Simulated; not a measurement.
# Simulated STM of Ir(110)-(2x1)-F, top site, part 2 of 2

What would an STM show on Ir(110)-(2x1)-F, top site at several biases?

Plane-wave DFT, PBE-D3(BJ), built-in PAW (the session's first sound run).

So far, work function, upper face (eV): step 2 (relaxing the slab) 6.74.

## (3) Band densities for the images (continued)

Band density in the cb plane at fractional x = 0.000, with atoms of Ir and F within 0.2 Å of it.

Ten steps, logarithmic in the rise over the least value, from '0' (0.00 Å⁻³) to '9' (0.64 Å⁻³), each cell a mean:
```
35799997436878754688884379620000000000000000
34678875335767643577774145310000000000000000
23455543113444321344443011100000000000000000
22344432112333210234432100000000000000000000
23456654224555421456653210000000000000000000
24688886336877633688875310000000000000000000
24688986335777523688875310000000000000000000
24688886336877633688875310000000000000000000
23577775225767532577764210000000000000000000
23445542113444311245543100000000000000000000
23344432112333211233432100000000000000000000
24566664224555432466663123210000000000000000
35788886336878744688884267520000000000000000
36899998436887754678873389620000000000000000
```
Columns run along c (16.0 Å, from fractional 0.28 to 0.93 of the cell), rows up along b (5.4 Å). Atoms in or near the plane, at fractional coordinates: Ir at (0.35, 0.00), Ir at (0.35, 0.50), Ir at (0.46, 0.00), Ir at (0.46, 0.50), Ir at (0.57, 0.00), Ir at (0.56, 0.50), F at (0.65, 0.00).

Band density in the cb plane at fractional x = 0.000, with atoms of Ir and F within 0.2 Å of it.

Ten steps, logarithmic in the rise over the least value, from '0' (0.0 Å⁻³) to '9' (1.2 Å⁻³), each cell a mean:
```
35799997437888755688884489720000000000000000
24688886336777644577774156420000000000000000
23566543223555422344553112100000000000000000
23455432113444311234553200000000000000000000
24567664225666522567765310000000000000000000
24788996446888744799986310000000000000000000
25789997435787534799986310000000000000000000
24799997446888644799986310000000000000000000
24688875336777633688875310000000000000000000
23565543123555421355654210000000000000000000
23455432113444311234443101100000000000000000
24577664225666533466663134310000000000000000
35799997436888754688884378620000000000000000
35799998536888755678883489620000000000000000
```
Columns run along c (16.0 Å, from fractional 0.28 to 0.93 of the cell), rows up along b (5.4 Å). Atoms in or near the plane, at fractional coordinates: Ir at (0.35, 0.00), Ir at (0.35, 0.50), Ir at (0.46, 0.00), Ir at (0.46, 0.50), Ir at (0.57, 0.00), Ir at (0.56, 0.50), F at (0.65, 0.00).

By hand: a state at energy E under a flat barrier decays with κ = 0.512 √(barrier in eV) Å⁻¹. For the window at +0.3 V the mean barrier is 6.74 − (+0.15) = 6.59 eV, so κ = 1.32 Å⁻¹ for states at the zone centre; the fit gives 1.46 Å⁻¹. It is larger, as for states with momentum along the surface, which decay faster.

Over the biases and setpoints the corrugation runs from 0.11 to 0.70 Å.

## (4) Another functional: hamiltonian.xc = "lda"

This step: plane-wave DFT, LDA, built-in PAW; Tersoff-Hamann images, but for the change named below.

The geometry is kept and the functional is LDA; other changes against the main runs: but for the change named below files and no dispersion term, which doesn't act on the electrons.

The input, input.yaml:

```yaml
crystal:
  lattice:
    - [3.84, 0.0, 0.0]
    - [0.0, 5.4305800795, 0.0]
    - [0.0, 0.0, 24.4497918069]
  atoms:
    - { symbol: Ir, position: [0.0, 0.0, 0.347651222] }
    - { symbol: Ir, position: [0.0, 0.5, 0.347651222] }
    - { symbol: Ir, position: [0.5, 0.25, 0.4031790985] }
    - { symbol: Ir, position: [0.5, 0.75, 0.4031790985] }
    - { symbol: Ir, position: [0.0, 0.0, 0.4580226105] }
    - { symbol: Ir, position: [0.0, 0.5, 0.45717315] }
    - { symbol: Ir, position: [0.5, 0.2473520799, 0.5171069246] }
    - { symbol: Ir, position: [0.5, 0.7526479201, 0.5171069246] }
    - { symbol: Ir, position: [0.0, 0.0, 0.5670214] }
    - { symbol: Ir, position: [0.0, 0.5, 0.5636272156] }
    - { symbol: F, position: [0.0, 0.0, 0.6458608981] }
kpoints:
  mp_grid: { grid: [16, 12, 1] }
hamiltonian:
  xc: lda
scf:
  occupations: { method: fermi_dirac, width: 0.05 }
  convergence: { dr2_threshold: 1.0e-09 }
  n_extra_bands: 23
efield:
  axis: 3
  dipole_correction: true
  ramp_position: 0.97
  ramp_width: 0.06
output:
  band_densities: [{ e_range: [-1.0, 0] }, { e_range: [0, 1.0] }]
  write_potential: true
  write_density: true
  volumetric_format: npy
basis:
  ecutwfc: "600 eV"
```

On the command line:

```
dft run input.yaml --threads 4 --pin off --max-ram 6144MiB --backend cpu --events-out ev --progress --plain --runs-dir out
```

Run time: 2.4 min. Hardware: 4 threads of Intel Xeon Platinum 8488C (Sapphire Rapids), shared host; peak memory 4.5 GiB.

Numbers from this step:

```
energy at zero smearing        : -117418.0646 eV
work function, upper face      : 7.076 eV
work function, lower face      : 5.414 eV
dipole along the normal        : -0.1915 e·Å
decay constant at -1 V         : 1.558 Å⁻¹
decay constant at +1 V         : 1.372 Å⁻¹
step between the vacuum levels : 1.662 eV
```

Tip height over the top atom over a1 and a2. Constant current at the density 7.240e-07 e/Å^3, sample bias -1 V.

Ten even steps from '_' (2.67 Å) to '@' (3.26 Å):
```
@@@@@@@@%%##**++++++**##%%@@@@@@
@@@@@@%%%%##**++++++**##%%%%@@@@
@@@@@@%%##****++++++****##%%@@@@
%%%%%%####**++======++**####%%%%
%%######**++====--====++**######
********++==----------==++******
++++++====--::::::::::--====++++
====----::::..........::::----==
::::::::......______......::::::
........__________________......
________________________________
________________________________
________________________________
::..........__________..........
------::::..............::::----
========--::::......::::--======
****++++====--::::::--====++++**
######**++++==------==++++**####
%%%%%%##****++======++****##%%%%
@@@@%%%%##**++++==++++**##%%%%@@
@@@@@@%%%%##**++++++**##%%%%@@@@
@@@@@@%%%%##**++++++**##%%%%@@@@
@@@@@@@@%%##**++++++**##%%@@@@@@
```
Columns: a1 from 0 to 0.938; rows upwards: a2 from 0 to 0.978.

Tip height over the top atom over a1 and a2. Constant current at the density 1.464e-06 e/Å^3, sample bias +1 V.

Ten even steps from '_' (2.86 Å) to '@' (3.09 Å):
```
@@@@@@%%**++--..__..--++**%%@@@@
@@@@@@%%**==::..__..::==**%%@@@@
@@@@%%##**==::______::==**##%%@@
@@@@%%##**==::______::==**##%%@@
@@%%%%##++--::______::--++##%%%%
@@%%%%##++--::______::--++##%%%%
%%%%%%##++==::..__..::==++##%%%%
@@%%%%##++==--::..::--==++##%%%%
@@@@%%##**==--::::::--==**##%%@@
@@@@%%##**++==------==++**##%%@@
@@@@%%%%**++==------==++**%%%%@@
@@@@%%%%**++==------==++**%%%%@@
@@@@%%##**++==------==++**##%%@@
@@@@%%##**++----::----++**##%%@@
@@%%%%##**==--::::::--==**##%%%%
%%%%%%##++==::......::==++##%%%%
%%%%%%**++--::..__..::--++**%%%%
@@%%%%##++--::______::--++##%%%%
@@@@%%##++==::______::==++##%%@@
@@@@%%##**==::______::==**##%%@@
@@@@@@%%**==::______::==**%%@@@@
@@@@@@%%**==::..__..::==**%%@@@@
@@@@@@%%**++--..__..--++**%%@@@@
```
Columns: a1 from 0 to 0.938; rows upwards: a2 from 0 to 0.978.

The work function comes to 7.08 eV, +0.33 eV from the first level.

## (5) Another functional: hamiltonian.xc = "rpbe"

This step: plane-wave DFT, RPBE, built-in PAW; Tersoff-Hamann images, but for the change named below.

The geometry is kept and the functional is RPBE; other changes against the main runs: but for the change named below files and no dispersion term, which doesn't act on the electrons.

input.yaml, as its differences from that of step 4:

```diff
@@ -20,3 +20,3 @@
 hamiltonian:
-  xc: lda
+  xc: rpbe
 scf:
```

Elapsed: 2.4 min, on 4 threads; peak memory 4.5 GiB.

This step gave:

```
energy at zero smearing        : -120290.9928 eV
work function, upper face      : 6.614 eV
work function, lower face      : 4.899 eV
dipole along the normal        : -0.1976 e·Å
decay constant at -1 V         : 1.508 Å⁻¹
decay constant at +1 V         : 1.321 Å⁻¹
step between the vacuum levels : 1.715 eV
```

Tip height over the top atom over a1 and a2. Constant current at the density 9.740e-07 e/Å^3, sample bias -1 V.

Ten even steps from '0' (2.67 Å) to '9' (3.26 Å):
```
9999876656678999
9998876555678899
9988766555667889
8887765444567788
7777654434456777
6665543333345566
5554432222234455
4333221111122333
2222111000111222
1111000000000111
0000000000000000
0000000000000000
0000000000000000
1111100000001111
3332211111112233
4444322111223444
6655443222344556
7776554333455677
8877665444566778
9988765545567889
9998876555678899
9999876555678999
9999876656678999
```
Columns: a1 from 0 to 0.938; rows upwards: a2 from 0 to 0.978.

Tip height over the top atom over a1 and a2. Constant current at the density 2.047e-06 e/Å^3, sample bias +1 V.

Ten even steps from '0' (2.86 Å) to '9' (3.08 Å):
```
9987642101246789
9987642000246789
9987642000246789
9987542000245789
9887532000235788
9887532000235788
9887542111245788
9987643212346789
9987653222356789
9998654333456899
9998754333457899
9998754333457899
9998754333457899
9987654323456789
9987643222346789
9887542111245788
9887542101245788
9887532000235788
9987532000235789
9987642000246789
9987642000246789
9987642000246789
9987642101246789
```
Columns: a1 from 0 to 0.938; rows upwards: a2 from 0 to 0.978.

The work function comes to 6.61 eV, -0.13 eV from the first level.

## (6) Varying the input

This step: plane-wave DFT, PBE-D3(BJ), built-in PAW; Tersoff-Hamann images.

A run with a changed input: it repeats the earlier run that gave the images with kpoints.mp_grid.grid from [16, 12, 1] to [4, 3, 1]; its output block differs too.

input.yaml, as its differences from that of step 5:

```diff
@@ -18,5 +18,6 @@
 kpoints:
-  mp_grid: { grid: [16, 12, 1] }
+  mp_grid: { grid: [4, 3, 1] }
 hamiltonian:
-  xc: rpbe
+  xc: pbe
+  dispersion: d3bj
 scf:
```

The job ended after 17 s (4 threads; peak memory 2.2 GiB; 64 s of CPU time).

| quantity | this run | earlier run | difference |
| --- | --- | --- | --- |
| work function, upper face (eV) | 6.771 | 6.742 | 0.029 |
| work function, lower face (eV) | 5.094 | 5.057 | 0.036 |
| dipole along the normal (e·Å) | -0.1933 | -0.1942 | 8.3e-4 |
| decay constant at -1 V (Å⁻¹) | 1.515 | 1.523 | -0.0087 |
| corrugation at -1 V, setpoint from 3 Å (Å) | 0.6227 | 0.5952 | 0.028 |
| decay constant at +1 V (Å⁻¹) | 1.364 | 1.333 | 0.031 |
| corrugation at +1 V, setpoint from 3 Å (Å) | 0.3744 | 0.2241 | 0.15 |

What moves beyond 0.01 in its unit (for the dipole 0.5 % and 5e-5 e·Å, for corrugations under 0.1 Å a tenth of their size): corrugation at +1 V, setpoint from 3 Å (+0.15 Å), work function, lower face (+0.036 eV), decay constant at +1 V (+0.0306 Å⁻¹), work function, upper face (+0.0288 eV) and corrugation at -1 V, setpoint from 3 Å (+0.0275 Å).

The change shows in the results, which are not taken further.

## (7) The same run with other settings

An input spoilt on purpose, to show how the run answers: it repeats the earlier run that gave the images with efield.amplitude to 0 and efield.dipole_correction from true to false, and scf.max_iter set to 75; its output block differs too.

input.yaml, as its differences from that of step 6:

```diff
@@ -18,3 +18,3 @@
 kpoints:
-  mp_grid: { grid: [4, 3, 1] }
+  mp_grid: { grid: [16, 12, 1] }
 hamiltonian:
@@ -26,7 +26,9 @@
   n_extra_bands: 23
+  max_iter: 75
 efield:
   axis: 3
-  dipole_correction: true
+  dipole_correction: false
   ramp_position: 0.97
   ramp_width: 0.06
+  amplitude: 0
 output:
```

The job ended after 0.03 s (4 threads; peak memory 0.042 GiB).

The program refused the input before any cycle.

The program's message: “Error: invalid value for `efield.amplitude`: is zero with dipole_correction: false — the section would apply nothing; set a non-zero amplitude, enable dipole_correction, or remove the block”

The fault put into the input: a field block that applies nothing.

## (8) Results

```
work function                                                       : 6.74 eV
filled states, sample bias -0.3 V, setpoint the mean density at 3 Å : corrugation 0.55 Å, highest over F
filled states, sample bias -0.3 V, setpoint the mean density at 5 Å : corrugation 0.28 Å, highest over F
filled states, sample bias -1 V, setpoint the mean density at 3 Å   : corrugation 0.60 Å, highest over F
filled states, sample bias -1 V, setpoint the mean density at 5 Å   : corrugation 0.33 Å, highest over F
filled states, sample bias -2 V, setpoint the mean density at 3 Å   : corrugation 0.70 Å, highest over F
filled states, sample bias -2 V, setpoint the mean density at 5 Å   : corrugation 0.37 Å, highest over F
empty states, sample bias +0.3 V, setpoint the mean density at 3 Å  : corrugation 0.46 Å, highest 0.7 Å off the nearest upper atom (F)
empty states, sample bias +0.3 V, setpoint the mean density at 5 Å  : corrugation 0.18 Å, highest over F
empty states, sample bias +1 V, setpoint the mean density at 3 Å    : corrugation 0.22 Å, highest over F
empty states, sample bias +1 V, setpoint the mean density at 5 Å    : corrugation 0.11 Å, highest over Ir
empty states, sample bias +2 V, setpoint the mean density at 3 Å    : corrugation 0.65 Å, highest over F
empty states, sample bias +2 V, setpoint the mean density at 5 Å    : corrugation 0.34 Å, highest over F
```

What this shows: The bright spots lie over F in the filled states and over a point to the side of F or, by bias and height, over F or, by bias and height, over Ir in the empty states, with corrugations from 0.11 to 0.70 Å. Between 3 and 5 Å the density falls as exp(−2κz) with κ from 1.29 to 1.56 Å⁻¹, so the current drops by a factor of 13 to 23 per ångström. The Tersoff-Hamann model takes an s-wave tip and leaves out forces between tip and sample. The in-plane cell was held at the value typed in, not relaxed. Spin-orbit coupling is left out, which matters for the bands of elements this heavy.

[Logs are printed without paths, hosts, clocks, repeated set-up lines and the standing remarks that a program may print on its own settings, such as how far it seeks lower states.]

[Hosts, paths, dates, database ids (printed as entryN), source tags and the programs' standing remarks are cut or masked in the printed files.]
